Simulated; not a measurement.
# Simulated STM of Pb(111)-(√3×√3)R30°-Ce surface alloy

What would an STM show on Pb(111)-(√3×√3)R30°-Ce surface alloy at several biases?

Calculated with an electronic-structure code; plane-wave DFT, r2SCAN, built-in PAW, in the first sound run; inputs show where later runs differ.

**1. Starting point**

The cell holds 12 atoms: 11 Pb and 1 Ce. Its edges and angles: a = 6.062 Å, b = 6.062 Å, c = 26.802 Å, α = 90.0°, β = 90.0°, γ = 60.0°. Vacuum lies along c.

**2. Relaxing the slab**

The structure is relaxed first, because levels and dipoles at a surface follow the positions of the outer atoms.

Input file input.yaml:

```yaml
crystal:
  lattice:
    - [6.0624871134, 0.0, 0.0]
    - [3.0312435567, 5.2502678503, 0.0]
    - [0.0, 0.0, 26.8016514975]
  atoms:
    - { symbol: Pb, position: [0.0, 0.0, 0.3171446357] }
    - { symbol: Pb, position: [0.33333333, 0.33333333, 0.3171446357] }
    - { symbol: Pb, position: [0.66666667, 0.66666667, 0.3171446357] }
    - { symbol: Pb, position: [0.0, 0.66666667, 0.4237755212] }
    - { symbol: Pb, position: [0.33333333, 0.0, 0.4237755212] }
    - { symbol: Pb, position: [0.66666667, 0.33333333, 0.4237755212] }
    - { symbol: Pb, position: [0.0, 0.33333333, 0.5304064067] }
    - { symbol: Pb, position: [0.33333333, 0.66666667, 0.5304064067] }
    - { symbol: Pb, position: [0.66666667, 0.0, 0.5304064067] }
    - { symbol: Pb, position: [0.0, 0.0, 0.6370372922] }
    - { symbol: Pb, position: [0.33333333, 0.33333333, 0.6370372922] }
    - { symbol: Ce, position: [0.66666667, 0.66666667, 0.6828553643] }
kpoints:
  mp_grid: { grid: [5, 5, 1] }
hamiltonian:
  xc: r2scan
scf:
  occupations: { method: fermi_dirac, width: 0.1 }
  convergence: { dr2_threshold: 1.0e-08 }
efield:
  axis: 3
  dipole_correction: true
  ramp_position: 0.97
  ramp_width: 0.06
relax:
  f_tol: 0.015
  max_steps: 90
  constraints: [{ sites: [0, 1, 2, 3, 4, 5] }]
output:
  write_potential: true
  write_density: true
  volumetric_format: npy
```

Command:

```
> dft run input.yaml --threads 8 --pin off --max-ram 12288MiB --backend cpu --events-out ev --progress --plain --runs-dir out
```

Numbers of over 12 decimals in the logs are rounded to 6 here.

The log of the run:

```text
Engine: dft, aarch64-unknown-linux-gnu
Pseudopotentials: kind: paw
Pseudopotential: Pb, paw, valence charge 14, recommended cutoff 500 eV (meta_gga), Pb.paw
Pseudopotential: Ce, paw, valence charge 12, recommended cutoff 500 eV (meta_gga), Ce.paw
Functional definition: r2SCAN
  parameter k0 = 0.174
  parameter k1 = 0.065
  parameter a1 = 4.9479
  exchange = r2scan_x(k0 = k0, k1 = k1, a1 = a1)
  correlation = r2scan_c
this run first makes a single point of its starting geometry, whose open f shells choose their order, for its own SCFs to start from. `scf.lower_state_search: off` leaves that single point out
Crystal: 12 atoms, lattice volume = 853.088 Å³
Basis set: ecut = 500 eV, 21649 PW (Γ), exchange–correlation on 180×180×800 points (64 copies of the dense FFT grid, shifted against one another)
Bands: 100, of which v1, the nominal top of the filled ones, is band 83 counted from 1 (82 counted from 0)
Symmetry: 6 space group operations
Space group: P31m (ITA 157), of the structure as read, at distance tolerance 9.5e-5 Å
k-points: 5 of 25 (time reversal used)
Non-local potential: Pb, projectors of the file, l = 0: 2, l = 1: 2, l = 2: 2, l = 3: 2
Non-local potential: Ce, projectors of the file, l = 0: 3, l = 1: 2, l = 2: 2, l = 3: 3
PAW form: soft (Blöchl's): semilocal exchange-correlation on the pseudo side does not see the compensation charge
PAW frozen core: Pb, regenerated for the run's functional (the file was generated under x = pbe(κ = 0.804, μ = 0.219515), c = pbe(β = 0.066725))
PAW frozen core: Ce, regenerated for the run's functional (the file was generated under x = pbe(κ = 0.804, μ = 0.219515), c = pbe(β = 0.066725))
PAW one-centre angular grid: Pb, 590 points (default); XC on 160 Gauss nodes
PAW one-centre angular grid: Ce, 2702 points (default); XC on 160 Gauss nodes
Initial density: superposition of atomic densities (neutral atoms: chi_scale 0, normalization atom)
Initial wavefunctions: pseudopotential atomic-orbital guess
Functional: x = r2scan, c = r2scan; τ floored in thin density (d = 2e-4 eV/Å³)
SCF iter   1: F=—  HF=-137717.835780 eV  |F-HF|=—  |Δ(HF+E_count)|=         —  Δρ=8.74e-3  dr2=6.71e0  dr2_τ=2.54e-2  ethr=3.10e-3  p=0.000 e·Å  D=2.39e-8 V/Å  ΔV_dip=-0.00 eV  dr2_dipole=8.54e-1  V_vac-E_F(+/−)=5.06/5.06 eV  ⟨swp⟩=6.0  Hψ=1833  notcnv=0
efield: sawtooth ramp at fractional position 0.9700 (set: `efield.ramp_position`, or a place that a band, a saddle search or an elastic batch's reference lends), width 0.0600; the density the first Hamiltonian is built on has a dipole p = 0.000 e·Å; the dipole correction subtracts the counter field D = 2.39e-8 V/Å, which shifts the + side's vacuum level by -0.00 eV against the − side's; the planar-averaged density in the ramp window peaks in size at 6.3e-8 e/Å³
preconditioner: auto → LDOS  [metal: Δε(μ)=0.060 eV  Ē_g=14.885 eV  σ=0.100 eV  W_gap=0.15  n_scr=112 (ndim 8)  ℏωp=16.3 eV  f_vac=0.487  D(μ)=23.45/eV (n_scr^D=162)  β→1.0]
SCF iter   2: F=—  HF=-137716.991640 eV  |F-HF|=—  |Δ(HF+E_count)|=   8.44e-1  Δρ=8.01e-3  dr2=3.75e0  dr2_τ=5.50e-2  ethr=3.10e-3  p=0.341 e·Å  D=7.23e-2 V/Å  ΔV_dip=-1.94 eV  dr2_dipole=1.69e0  V_vac-E_F(+/−)=1.95/3.88 eV  ⟨swp⟩=4.0  Hψ=1131  notcnv=0
SCF iter   3: F=—  HF=-137717.134557 eV  |F-HF|=—  |Δ(HF+E_count)|=   1.43e-1  Δρ=4.17e-3  dr2=1.23e0  dr2_τ=1.70e-2  ethr=2.26e-3  p=0.165 e·Å  D=3.50e-2 V/Å  ΔV_dip=-0.94 eV  dr2_dipole=5.20e-1  V_vac-E_F(+/−)=3.05/3.99 eV  ⟨swp⟩=4.2  Hψ=1258  notcnv=0
SCF iter   4: F=—  HF=-137717.023607 eV  |F-HF|=—  |Δ(HF+E_count)|=   1.11e-1  Δρ=1.39e-3  dr2=2.51e-1  dr2_τ=6.21e-4  ethr=7.40e-4  p=0.239 e·Å  D=5.07e-2 V/Å  ΔV_dip=-1.36 eV  dr2_dipole=8.56e-2  V_vac-E_F(+/−)=2.52/3.88 eV  ⟨swp⟩=3.2  Hψ=1038  notcnv=0
SCF iter   5: F=—  HF=-137717.016770 eV  |F-HF|=—  |Δ(HF+E_count)|=   6.84e-3  Δρ=4.41e-4  dr2=5.51e-3  dr2_τ=1.30e-4  ethr=1.51e-4  p=0.269 e·Å  D=5.70e-2 V/Å  ΔV_dip=-1.53 eV  dr2_dipole=2.02e-3  V_vac-E_F(+/−)=2.27/3.79 eV  ⟨swp⟩=2.6  Hψ=596  notcnv=0
SCF iter   6: F=—  HF=-137717.018303 eV  |F-HF|=—  |Δ(HF+E_count)|=         —  Δρ=1.80e-3  dr2=8.56e-3  dr2_τ=1.26e-3  ethr=3.32e-6  p=0.263 e·Å  D=5.58e-2 V/Å  ΔV_dip=-1.50 eV  dr2_dipole=2.31e-3  V_vac-E_F(+/−)=2.28/3.77 eV  ⟨swp⟩=3.0  Hψ=1002  notcnv=0
Mixer restart at iter 6: flushing history
SCF iter   7: F=—  HF=-137717.041938 eV  |F-HF|=—  |Δ(HF+E_count)|=   2.36e-2  Δρ=6.20e-4  dr2=2.07e-3  dr2_τ=7.37e-5  ethr=3.32e-6  p=0.257 e·Å  D=5.45e-2 V/Å  ΔV_dip=-1.46 eV  dr2_dipole=1.82e-4  V_vac-E_F(+/−)=2.31/3.77 eV  ⟨swp⟩=2.0  Hψ=972  notcnv=0
SCF iter   8: F=—  HF=-137717.047117 eV  |F-HF|=—  |Δ(HF+E_count)|=   5.18e-3  Δρ=2.15e-4  dr2=1.11e-3  dr2_τ=2.51e-5  ethr=1.24e-6  p=0.252 e·Å  D=5.35e-2 V/Å  ΔV_dip=-1.44 eV  dr2_dipole=3.83e-4  V_vac-E_F(+/−)=2.34/3.78 eV  ⟨swp⟩=2.0  Hψ=984  notcnv=0
SCF iter   9: F=—  HF=-137717.047385 eV  |F-HF|=—  |Δ(HF+E_count)|=   2.68e-4  Δρ=7.32e-5  dr2=1.17e-4  dr2_τ=5.56e-6  ethr=6.69e-7  p=0.251 e·Å  D=5.32e-2 V/Å  ΔV_dip=-1.42 eV  dr2_dipole=4.26e-7  V_vac-E_F(+/−)=2.35/3.78 eV  ⟨swp⟩=2.0  Hψ=960  notcnv=0
SCF iter  10: F=—  HF=-137717.047370 eV  |F-HF|=—  |Δ(HF+E_count)|=         —  Δρ=2.90e-5  dr2=3.87e-5  dr2_τ=9.40e-7  ethr=7.05e-8  p=0.249 e·Å  D=5.29e-2 V/Å  ΔV_dip=-1.42 eV  dr2_dipole=9.82e-6  V_vac-E_F(+/−)=2.36/3.78 eV  ⟨swp⟩=2.0  Hψ=967  notcnv=0
Mixer restart at iter 10: flushing history
SCF iter  11: F=—  HF=-137717.047372 eV  |F-HF|=—  |Δ(HF+E_count)|=   1.94e-6  Δρ=2.72e-5  dr2=1.79e-5  dr2_τ=8.05e-7  ethr=2.33e-8  p=0.249 e·Å  D=5.28e-2 V/Å  ΔV_dip=-1.42 eV  dr2_dipole=5.08e-6  V_vac-E_F(+/−)=2.36/3.78 eV  ⟨swp⟩=2.0  Hψ=965  notcnv=0
SCF iter  12: F=—  HF=-137717.047370 eV  |F-HF|=—  |Δ(HF+E_count)|=   1.95e-6  Δρ=6.40e-6  dr2=1.02e-6  dr2_τ=4.25e-8  ethr=1.08e-8  p=0.249 e·Å  D=5.28e-2 V/Å  ΔV_dip=-1.41 eV  dr2_dipole=5.98e-8  V_vac-E_F(+/−)=2.36/3.78 eV  ⟨swp⟩=2.0  Hψ=919  notcnv=0
SCF iter  13: F=—  HF=-137717.047371 eV  |F-HF|=—  |Δ(HF+E_count)|=   5.43e-7  Δρ=4.68e-6  dr2=6.93e-7  dr2_τ=1.87e-8  ethr=6.14e-10  p=0.249 e·Å  D=5.27e-2 V/Å  ΔV_dip=-1.41 eV  dr2_dipole=2.97e-9  V_vac-E_F(+/−)=2.36/3.78 eV  ⟨swp⟩=2.4  Hψ=972  notcnv=0
SCF iter  14: F=—  HF=-137717.047371 eV  |F-HF|=—  |Δ(HF+E_count)|=   1.30e-8  Δρ=6.55e-7  dr2=2.97e-8  dr2_τ=2.94e-10  ethr=4.17e-10  p=0.248 e·Å  D=5.27e-2 V/Å  ΔV_dip=-1.41 eV  dr2_dipole=1.65e-8  V_vac-E_F(+/−)=2.36/3.78 eV  ⟨swp⟩=2.0  Hψ=970  notcnv=0
[...]
SCF iter   7: F=—  HF=-137718.440059 eV  |F-HF|=—  |Δ(HF+E_count)|=   3.88e-4  Δρ=1.28e-5  dr2=1.99e-6  dr2_τ=1.45e-8  ethr=6.66e-9  p=0.113 e·Å  D=2.39e-2 V/Å  ΔV_dip=-0.64 eV  dr2_dipole=7.14e-8  V_vac-E_F(+/−)=3.17/3.82 eV  ⟨swp⟩=2.0  Hψ=908  notcnv=0
SCF iter   8: F=—  HF=-137718.440059 eV  |F-HF|=—  |Δ(HF+E_count)|=   2.12e-7  Δρ=4.09e-6  dr2=1.59e-7  dr2_τ=3.23e-9  ethr=1.20e-9  p=0.113 e·Å  D=2.40e-2 V/Å  ΔV_dip=-0.64 eV  dr2_dipole=7.62e-9  V_vac-E_F(+/−)=3.17/3.82 eV  ⟨swp⟩=2.0  Hψ=850  notcnv=0
SCF iter   9: F=—  HF=-137718.440059 eV  |F-HF|=—  |Δ(HF+E_count)|=   1.51e-7  Δρ=2.45e-6  dr2=6.79e-8  dr2_τ=9.03e-10  ethr=9.57e-11  p=0.113 e·Å  D=2.40e-2 V/Å  ΔV_dip=-0.64 eV  dr2_dipole=5.23e-9  V_vac-E_F(+/−)=3.17/3.82 eV  ⟨swp⟩=2.0  Hψ=966  notcnv=0
SCF iter  10: F=—  HF=-137718.440059 eV  |F-HF|=—  |Δ(HF+E_count)|=   2.91e-8  Δρ=1.41e-6  dr2=3.41e-8  dr2_τ=1.05e-9  ethr=4.09e-11  p=0.113 e·Å  D=2.40e-2 V/Å  ΔV_dip=-0.64 eV  dr2_dipole=6.55e-10  V_vac-E_F(+/−)=3.17/3.82 eV  ⟨swp⟩=2.0  Hψ=790  notcnv=0
SCF iter  11: F=—  HF=-137718.440059 eV  |F-HF|=—  |Δ(HF+E_count)|=   8.85e-9  Δρ=1.07e-6  dr2=1.71e-8  dr2_τ=1.37e-10  ethr=2.05e-11  p=0.113 e·Å  D=2.39e-2 V/Å  ΔV_dip=-0.64 eV  dr2_dipole=2.30e-9  V_vac-E_F(+/−)=3.17/3.82 eV  ⟨swp⟩=2.4  Hψ=899  notcnv=0
SCF iter  12: F=-137718.440059 eV  HF=-137718.440059 eV  |F-HF|=3.09e-9  |Δ(HF+E_count)|=   2.39e-9  Δρ=6.19e-7  dr2=4.05e-9  dr2_τ=1.46e-11  ethr=6.02e-12  p=0.113 e·Å  D=2.39e-2 V/Å  ΔV_dip=-0.64 eV  dr2_dipole=1.28e-10  V_vac-E_F(+/−)=3.17/3.82 eV  ⟨swp⟩=9.0  Hψ=3679  notcnv=0
SCF 11 converged in 12 iterations: F = -137718.440059 eV  dr2 = 4.05e-9
relax step   9: F+E_penalty+E_count = -137718.44005911 eV  Δ(F+E_penalty+E_count) = -3.777e-3 eV  max|allowed force component| = 1.351e-2 eV/Å  Δτ_max = 0.0418 Å  (12 SCF iters, accepted)
NSCF: frozen V_eff on 5 k-points
the band table was solved once a step of the walk had ended and its energy, with any forces and stress, was formed, with the checks that follow a solve (2081 applications of the Hamiltonian). They found nothing against the state; the energy, forces and stress were not computed again (output.eigenvalues in the input reference)
iter 1 solved again at ethr=2.61e-12 eV; its pass at ethr=3.10e-3 eV (dr2=4.34e-9 eV) is discarded
SCF iter   1: F=—  HF=-137718.440059 eV  |F-HF|=—  |Δ(HF+E_count)|=         —  Δρ=6.19e-7  dr2=4.05e-9  dr2_τ=1.47e-11  ethr=2.61e-12  p=0.113 e·Å  D=2.39e-2 V/Å  ΔV_dip=-0.64 eV  dr2_dipole=1.28e-10  V_vac-E_F(+/−)=3.17/3.82 eV  ⟨swp⟩=2.0  Hψ=2445  notcnv=0
efield: sawtooth ramp at fractional position 0.9700 (kept from the solve that this one continues, or follows in the run), width 0.0600; the density the first Hamiltonian is built on has a dipole p = 0.113 e·Å; the dipole correction subtracts the counter field D = 2.39e-2 V/Å, which shifts the + side's vacuum level by -0.64 eV against the − side's; the planar-averaged density in the ramp window peaks in size at 1.3e-7 e/Å³
preconditioner: auto → LDOS  [metal: Δε(μ)=0.243 eV  Ē_g=14.974 eV  σ=0.100 eV  W_gap=0.45  n_scr=112 (ndim 8)  ℏωp=16.3 eV  f_vac=0.525  D(μ)=11.48/eV (n_scr^D=66)  β→1.0]
SCF iter   2: F=-137718.440059 eV  HF=-137718.440059 eV  |F-HF|=1.28e-9  |Δ(HF+E_count)|=  4.37e-10  Δρ=2.03e-7  dr2=1.35e-9  dr2_τ=6.02e-11  ethr=2.44e-12  p=0.113 e·Å  D=2.39e-2 V/Å  ΔV_dip=-0.64 eV  dr2_dipole=2.90e-10  V_vac-E_F(+/−)=3.17/3.82 eV  ⟨swp⟩=9.0  Hψ=3321  notcnv=0
SCF 12 converged in 2 iterations: F = -137718.440059 eV  dr2 = 1.35e-9
NSCF: frozen V_eff on 5 k-points
the band table was solved once a step of the walk had ended and its energy, with any forces and stress, was formed, with the checks that follow a solve (2039 applications of the Hamiltonian). They found nothing against the state; the energy, forces and stress were not computed again (output.eigenvalues in the input reference)
WARN: The output density's exchange-correlation potential varies sharply where the density is thin. Do not read a vacuum level from v_tot or v_xc, or from such a field of the output density. On a cell that repeats whose density bears no net charge and no dipole along the vacuum's axis use v_es (v_loc + v_h of the components); under efield.dipole_correction with no amplitude use v_es + v_field, which holds any externa [...]
SCF converged after 2 iterations
Free energy (F): -137718.440059 eV
Harris-Foulkes:  -137718.440059 eV  (|F-HF|=1.28e-9)
Internal energy: -137718.038880 eV  (E = F + TS)
E sigma→0 (E₀):  -137718.239469 eV
Entropy (-TS):   -0.401179 eV (-33.432 meV/atom)
Fermi energy:    2.795544 eV
Dipole field:    D = 0.023960 V/Å  (p = 0.112960 e·Å, saw-weighted, corrected)
Work function:   Φ+ = 3.1741 eV   Φ− = 3.8163 eV
Levels:          The Fermi level and band energies are counted from a zero that moves with the ramp; work functions are not
--- Per-component energies (eV) ---
  E_band       = -1886.224189
  E_kinetic    = 3537.021333
  E_local      = -129885.548517  (includes V_loc(G=0)·N_el)
  E_nonlocal   = 3817.014600
  E_hartree    = 63059.139958
  E_xc         = -2499.125494
  E_vxc        = -1863.262501  (∫ρ·V_xc dr)
  E_paw        = -120276.828675  (= ΣΔE_a)
  E_vpaw       = -3746.008949  (= ΣTr[D̂ρ^β])
  E_aug_tail   = 0.000211  (compensation charges beyond the density's cutoff)
  E_vtau       = 133.832686  (kinetic-family band-sum trace: ∫τ·v_τ [+ j·A + Jᵃ·Aᵃ] dr)
  E_efield     = 0.001353  (sawtooth field / dipole correction)
  E_vefield    = 2.448498  (∫n·V_field dr)
  E_ewald      = 44519.583447
  E_core_change = 10.702903  (= ΣΔE_core)
  E_smearing   = -0.401179  (= −TS)
  E_closure    = 0.000000  (closes the sum)
  Σ components = -137718.440059   (vs F -137718.440059, Δ=0.00e0)
--- Forces (eV/Å), atoms counted from 1 ---
  atom   1  Pb     0.00000000    -0.00000000     0.27094872
  atom   2  Pb     0.00000000     0.00000000     0.27093908
  atom   3  Pb     0.00000000     0.00000000     0.32599140
  atom   4  Pb    -0.03133438     0.00000452    -0.28855381
  atom   5  Pb     0.01566328    -0.02713863    -0.28855381
  atom   6  Pb     0.01567110     0.02713411    -0.28855381
  atom   7  Pb    -0.00133759     0.00214181     0.00660879
  atom   8  Pb     0.00252365     0.00008748     0.00660879
  atom   9  Pb    -0.00118607    -0.00222929     0.00660879
  atom  10  Pb    -0.00000000     0.00000000    -0.00417041
  atom  11  Pb     0.00000000    -0.00000000    -0.00437277
  atom  12  Ce     0.00000000    -0.00000000    -0.01350311
  max |Σ_I F_I| component: 2.14e-6 eV/Å
--- Band table (eV; the first three rows and the last of 5) ---
  k-point 0: bands = [... 79 lower, 1.2408, 1.6588, 1.7035, 1.7035, 1.8149, 2.3118, 2.3118, 3.0226, ... 13 higher]
  k-point 1: bands = [... 79 lower, 1.5695, 1.8934, 2.4232, 2.5502, 2.8731, 2.9189, 3.0223, 3.1037, ... 13 higher]
  k-point 2: bands = [... 79 lower, 2.1874, 2.4826, 2.8139, 2.8843, 3.0024, 3.1073, 3.2097, 3.2306, ... 13 higher]
  k-point 4: bands = [... 79 lower, 2.1299, 2.3249, 2.4396, 2.5710, 2.9188, 2.9838, 3.0751, 3.1760, ... 13 higher]
--- Relaxed structure (9 steps of the walk, 9 accepted, 0 SCFs on fresh bases) ---
  F+E_penalty+E_count = -137718.44005911 eV   max|allowed force component| = 1.351e-2 eV/Å
  atoms:
    - { symbol: Pb, position: [0.0, 0.0, 0.3171446357] }
    - { symbol: Pb, position: [0.333333, 0.333333, 0.3171446357] }
    - { symbol: Pb, position: [0.666667, 0.666667, 0.3171446357] }
    - { symbol: Pb, position: [1.6666666380338313e-9, 0.666667, 0.423776] }
    - { symbol: Pb, position: [0.333333, 1.6666666750412651e-9, 0.423776] }
    - { symbol: Pb, position: [0.666667, 0.333333, 0.423776] }
    - { symbol: Pb, position: [0.00768352, 0.325657, 0.536649] }
    - { symbol: Pb, position: [0.325657, 0.666659, 0.536649] }
    - { symbol: Pb, position: [0.666659, 0.00768352, 0.536649] }
    - { symbol: Pb, position: [0, 0, 0.639422] }
    - { symbol: Pb, position: [0.333333, 0.333333, 0.639426] }
    - { symbol: Ce, position: [0.666667, 0.666667, 0.635801] }
```

Elapsed: 7.7 min, on 8 threads of Arm Neoverse N1, shared host; peak memory 4 GiB; 60 min of CPU time.

This run has no spin polarisation, although Ce can carry a moment.

Relaxation path:

```
step  energy less that of the first step (eV)  largest force component (eV/Å)
   1                                   0.0000                          1.3066
   2                                  -0.3231                          1.2881
   3                                  -0.6407                          1.2563
   4                                  -0.9398                          1.1395
   5                                  -1.1827                          0.8595
   6                                  -1.3267                          0.4010
   7                                  -1.3791                          0.2346
   8                                  -1.3856                          0.1394
   9                                  -1.3893                          0.0135
```

The atoms that moved most (Å):

```
atom      dx      dy      dz  length
Ce12   0.000   0.000  -1.261   1.261
 Pb8  -0.047   0.000   0.167   0.174
 Pb7   0.023  -0.040   0.167   0.174
 Pb9   0.023   0.040   0.167   0.174
Pb11   0.000   0.000   0.064   0.064
Pb10   0.000   0.000   0.064   0.064
```

Numbers from this step:

```yaml
energy_at_zero_smearing: -137718.2395 eV
work_function_upper_face: 3.174 eV
work_function_lower_face: 3.816 eV
dipole_along_the_normal: 0.1130 e·Å
step_between_the_vacuum_levels: -0.6422 eV
```

The relaxation took 9 steps and lowered the energy by 1.4 eV; the largest force on the free atoms ends at 0.014 eV/Å.

The work function of the upper face is 3.17 eV.

(Part 1 of 3 ends here.)

[Logs are printed without paths, hosts, clocks, repeated set-up lines and the standing remarks that a program may print on its own settings, such as how far it seeks lower states.]

[Hosts, paths, dates, database ids (printed as entryN), source tags and the programs' standing remarks are cut or masked in the printed files.]
